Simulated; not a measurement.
## Residual resistivity of an alloy: Ir(111) with 4 layers of random Ir-Ru, 2x2

How strongly does chemical disorder scatter in Ir(111) with 4 layers of random Ir-Ru, 2x2?

Main program and level: unnamed code; plane-wave DFT, PBE, PAW files; ballistic transport by layer matching (Landauer), zero bias; PAW set soft_1.

Most raw output is cut from this account.

## (1) Starting point

The cell holds 40 atoms: 38 Ir and 2 Ru. Cell: a = 5.430 Å, b = 5.430 Å, c = 22.222 Å, α = 93.5°, β = 86.5°, γ = 120.0°. It derives from Ir. Regions: lead, 24 atoms (24 Ir); scattering region, 16 atoms (14 Ir and 2 Ru). The structure is stacked along c, and the current runs across the ab planes.

## (2) With 4 alloy layers

In 4 layers a share of 0.125 of the sites is given to Ru at random. The layers about the cell's end stay perfect and serve as the lead. Energies from -0.05 to 0.05 eV in steps of 0.05 eV are too few for the program's thermal sum, so it prints no conductance; for a metal the transmission near the Fermi level serves, at a fraction of the cost.

The input, input.yaml:

```yaml
crystal:
  lattice:
    - [5.4297315514, 0.0, 0.0]
    - [-2.7148657757, 4.7022854592, 0.0]
    - [1.3574328878, -0.7837142432, 22.1667862353]
  atoms:
    - { symbol: Ir, position: [0.9916666667, 0.0083333333, 0.05] }
    - { symbol: Ir, position: [0.9916666667, 0.5083333333, 0.05] }
    - { symbol: Ir, position: [0.4916666667, 0.0083333333, 0.05] }
    - { symbol: Ir, position: [0.4916666667, 0.5083333333, 0.05] }
    - { symbol: Ir, position: [0.1416666667, 0.3583333333, 0.15] }
    - { symbol: Ir, position: [0.1416666667, 0.8583333333, 0.15] }
    - { symbol: Ir, position: [0.6416666667, 0.3583333333, 0.15] }
    - { symbol: Ir, position: [0.6416666667, 0.8583333333, 0.15] }
[... 28 atom lines left out ...]
    - { symbol: Ir, position: [0.8416666667, 0.1583333333, 0.95] }
    - { symbol: Ir, position: [0.8416666667, 0.6583333333, 0.95] }
    - { symbol: Ir, position: [0.3416666667, 0.1583333333, 0.95] }
    - { symbol: Ir, position: [0.3416666667, 0.6583333333, 0.95] }
kpoints:
  mp_grid: { grid: [5, 5, 1] }
hamiltonian:
  xc: pbe
  pseudopotentials: { kind: paw, paw: { folder: soft_1 } }
scf:
  occupations: { method: fermi_dirac, width: 0.1 }
output:
  transmission:
    leads: [[0, 4]]
    kmesh: [10, 10]
    e_range: [-0.05, 0.05]
    de: 0.05
  write_potential: true
  write_density: true
  volumetric_format: npy
```

Started as:

```
dft run input.yaml --threads 4 --pin off --max-ram 15360MiB --backend cpu --events-out ev --progress --plain --runs-dir out
```

Wall time 2.3 min (4 threads of AMD EPYC 9R14 (Zen 4), shared host); peak memory 4.5 GiB.

Numbers from this step:

| Item | Value |
| --- | --- |
| free energy | -465357.8979 eV |
| energy at zero smearing | -465357.3250 eV |
| Fermi energy | 25.63 eV |
| cell area | 25.53 Å² |
| transmission per spin nearest the Fermi level | 5.257 |
| open channels per spin nearest the Fermi level | 5.78 |
| step of the lead's potential | 1.4 meV |

Per spin. The transmission, zone mean by energy, zero at the Fermi level:

| energy (eV) | transmission, zone mean |
| --- | --- |
| -0.0500 | 5.27 |
| 0.0000 | 5.26 |
| 0.0500 | 5.47 |

Per spin. Open channels, zone mean, lead against energy, zero at the Fermi level:

| energy (eV) | open channels, zone mean, lead |
| --- | --- |
| -0.0500 | 5.9 |
| 0.0000 | 5.78 |
| 0.0500 | 6.14 |

Transmission over k1 and k2. At 0.0000 eV from the Fermi level.

Ten even steps from '0' (3.88) to '9' (7.84):
```
3420244312
2233422221
2032224023
4242992424
5422999224
4424299242
2320422230
2122224332
3213442024
4322454223
```
Columns: k1 (b1) from -0.5 to 0.4; rows upwards: k2 (b2) from -0.5 to 0.4.

Open channels over k1 and k2. At 0.0000 eV from the Fermi level.

Ten even steps from '_' (4.00) to '@' (8.00):
```
++++::__::++++++++++
::::++####++::::++++
::__##::::::##__::++
++::##::@@@@::##::++
++++++::@@@@@@::++++
++++::##::@@@@::##::
::++::__##::::::##__
::++++::::++####++::
++++++++++++::__::++
++++::::++++++::::++
```
Columns: k1 (b1) from -0.5 to 0.4; rows upwards: k2 (b2) from -0.5 to 0.4.

Over the solved energies the transmission per spin lies between 5.26 and 5.47, out of 5.94 channels of the lead on average (up to 6.14).

## (3) With 8 alloy layers

In 8 layers a share of 0.125 of the sites is given to Ru at random. A fresh draw is used; the growth of the resistance with length is what counts.

System of this step: Ir(111) with 8 layers of random Ir-Ru, 2x2. The cell holds 56 atoms: 52 Ir and 4 Ru. Its edges and angles: a = 5.430 Å, b = 5.430 Å, c = 31.073 Å, α = 87.5°, β = 92.5°, γ = 120.0°. It derives from Ir. Regions: lead, 24 atoms (24 Ir); scattering region, 32 atoms (28 Ir and 4 Ru). The structure is stacked along c, and the current runs across the ab planes.

The input, input.yaml:

```yaml
crystal:
  lattice:
    - [5.4297315514, 0.0, 0.0]
    - [-2.7148657757, 4.7022854592, 0.0]
    - [-1.3574328878, 0.7837142432, 31.0335007294]
  atoms:
    - { symbol: Ir, position: [0.005952381, 0.994047619, 0.0357142857] }
    - { symbol: Ir, position: [0.005952381, 0.494047619, 0.0357142857] }
    - { symbol: Ir, position: [0.505952381, 0.994047619, 0.0357142857] }
    - { symbol: Ir, position: [0.505952381, 0.494047619, 0.0357142857] }
    - { symbol: Ir, position: [0.1845238095, 0.3154761905, 0.1071428571] }
    - { symbol: Ir, position: [0.1845238095, 0.8154761905, 0.1071428571] }
    - { symbol: Ir, position: [0.6845238095, 0.3154761905, 0.1071428571] }
    - { symbol: Ir, position: [0.6845238095, 0.8154761905, 0.1071428571] }
[... 44 atom lines left out ...]
    - { symbol: Ir, position: [0.3273809524, 0.1726190476, 0.9642857143] }
    - { symbol: Ir, position: [0.3273809524, 0.6726190476, 0.9642857143] }
    - { symbol: Ir, position: [0.8273809524, 0.1726190476, 0.9642857143] }
    - { symbol: Ir, position: [0.8273809524, 0.6726190476, 0.9642857143] }
kpoints:
  mp_grid: { grid: [5, 5, 1] }
hamiltonian:
  xc: pbe
  pseudopotentials: { kind: paw, paw: { folder: soft_1 } }
scf:
  occupations: { method: fermi_dirac, width: 0.1 }
output:
  transmission:
    leads: [[0, 4]]
    kmesh: [10, 10]
    e_range: [-0.05, 0.05]
    de: 0.05
  write_potential: true
  write_density: true
  volumetric_format: npy
```

Elapsed: 5.1 min, on 4 threads; peak memory 8.2 GiB.

Numbers from this step:

| Quantity | Value |
| --- | --- |
| free energy | -644231.5956 eV |
| energy at zero smearing | -644230.7576 eV |
| Fermi energy | 25.55 eV |
| transmission per spin nearest the Fermi level | 5.163 |
| open channels per spin nearest the Fermi level | 5.98 |
| step of the lead's potential | 17 meV |

Per spin. Table of transmission, zone mean by energy, zero at the Fermi level:

| energy (eV) | transmission, zone mean |
| --- | --- |
| -0.0500 | 5.18 |
| 0.0000 | 5.16 |
| 0.0500 | 5.30 |

Over the solved energies the transmission per spin lies between 5.16 and 5.30, out of 6.05 channels of the lead on average (up to 6.26).

## (4) With 12 alloy layers

In 12 layers a share of 0.125 of the sites is given to Ru at random. A fresh draw is used; the growth of the resistance with length is what counts.

System of this step: Ir(111) with 12 layers of random Ir-Ru, 2x2. The cell holds 72 atoms: 66 Ir and 6 Ru. Its edges and angles: a = 5.430 Å, b = 5.430 Å, c = 39.900 Å, α = 90.0°, β = 90.0°, γ = 120.0°. It derives from Ir. Regions: lead, 24 atoms (24 Ir); scattering region, 48 atoms (42 Ir and 6 Ru). The structure is stacked along c, and the current runs across the ab planes.

The input, input.yaml:

```yaml
crystal:
  lattice:
    - [5.4297315514, 0.0, 0.0]
    - [-2.7148657757, 4.7022854592, 0.0]
    - [0.0, 0.0, 39.9002152235]
  atoms:
    - { symbol: Ir, position: [0.0, 0.0, 0.0277777778] }
    - { symbol: Ir, position: [0.0, 0.5, 0.0277777778] }
    - { symbol: Ir, position: [0.5, 0.0, 0.0277777778] }
    - { symbol: Ir, position: [0.5, 0.5, 0.0277777778] }
    - { symbol: Ir, position: [0.1666666667, 0.3333333333, 0.0833333333] }
    - { symbol: Ir, position: [0.1666666667, 0.8333333333, 0.0833333333] }
    - { symbol: Ir, position: [0.6666666667, 0.3333333333, 0.0833333333] }
    - { symbol: Ir, position: [0.6666666667, 0.8333333333, 0.0833333333] }
[... 60 atom lines left out ...]
    - { symbol: Ir, position: [0.3333333333, 0.1666666667, 0.9722222222] }
    - { symbol: Ir, position: [0.3333333333, 0.6666666667, 0.9722222222] }
    - { symbol: Ir, position: [0.8333333333, 0.1666666667, 0.9722222222] }
    - { symbol: Ir, position: [0.8333333333, 0.6666666667, 0.9722222222] }
kpoints:
  mp_grid: { grid: [5, 5, 1] }
hamiltonian:
  xc: pbe
  pseudopotentials: { kind: paw, paw: { folder: soft_1 } }
scf:
  occupations: { method: fermi_dirac, width: 0.1 }
output:
  transmission:
    leads: [[0, 4]]
    kmesh: [10, 10]
    e_range: [-0.05, 0.05]
    de: 0.05
  write_potential: true
  write_density: true
  volumetric_format: npy
```

Wall time 14 min (4 threads); peak memory 9.2 GiB.

Numbers from this step:

* free energy: -823105.2483 eV
* energy at zero smearing: -823104.2276 eV
* Fermi energy: 25.50 eV
* transmission per spin nearest the Fermi level: 4.989
* open channels per spin nearest the Fermi level: 5.9
* step of the lead's potential: 0.9 meV

Per spin. Transmission, zone mean against energy, zero at the Fermi level:

| energy (eV) | transmission, zone mean |
| --- | --- |
| -0.0500 | 4.95 |
| 0.0000 | 4.99 |
| 0.0500 | 5.05 |

Over the solved energies the transmission per spin lies between 4.95 and 5.05, out of 6.02 channels of the lead on average (up to 6.26).

## (5) The fit

This step: plane-wave DFT, PBE, PAW files; ballistic transport by layer matching (Landauer), zero bias; residual resistivity from the slope of the area resistance, atoms on the host's lattice; PAW set soft_1.

Numbers from this step:

- resistivity: 2.754 µΩ cm
- intercept: 0.03866 fΩ m²
- scatter about the fit: 3.80e-4 fΩ m²

Resistance, by row:

| run | length (Å) | T | channels N | RA (fΩ m²) |
| --- | --- | --- | --- | --- |
| n4 | 8.867 | 5.331 | 5.94 | 0.06334 |
| n8 | 17.73 | 5.215 | 6.047 | 0.08695 |
| n12 | 26.6 | 4.996 | 6.02 | 0.1122 |

The area resistance by length of the alloy:

| length of the alloy (Å) | area resistance (fΩ m²) |
| --- | --- |
| 8.87 | 0.0633 |
| 17.73 | 0.0869 |
| 26.60 | 0.112 |

The area resistance goes from 0.063 to 0.11 fΩ m² between 8.9 and 26.6 Å, a slope of 2.8 µΩ cm.

By hand from the end points: (0.1122 − 0.06334) fΩ m² / (26.60 − 8.87) Å = 2.8 µΩ cm, since 1 fΩ m² per Å is 1000 µΩ cm.

## (6) Summary of results

- resistivity from the slope: 2.75 µΩ cm
- area resistance over 8.87 Å: 0.0633 fΩ m²
- area resistance over 17.7 Å: 0.0869 fΩ m²
- area resistance over 26.6 Å: 0.112 fΩ m²

The slope gives 2.8 µΩ cm. The points scatter by 3.8e-4 fΩ m² about the line, with one random draw a length in a 2x2 cell, so the slope is a rough value. The lead's own channel count moves between the runs (5.94, 6.05 and 6.02), which shifts RA and the slope too. Read with a model of isotropic scattering on a spherical Fermi surface and the lead's 1.8×10¹⁵ S/m², this slope means a mean free path near 177 Å; over these lengths the model's slope is 1.17 times its bulk resistivity, which would be 2.3 µΩ cm. The draw over the shortest length came out nearly ordered, with 8 symmetry operations, so that point is a poor sample of a random alloy. The atoms sit on the host's lattice, so scattering by size misfit is left out. Spin-orbit coupling is left out, which matters for Ir.

[Logs are printed without paths, hosts, clocks, repeated set-up lines and the standing remarks that a program may print on its own settings, such as how far it seeks lower states.]

[Hosts, paths, dates, database ids (printed as entryN), source tags and the programs' standing remarks are cut or masked in the printed files.]
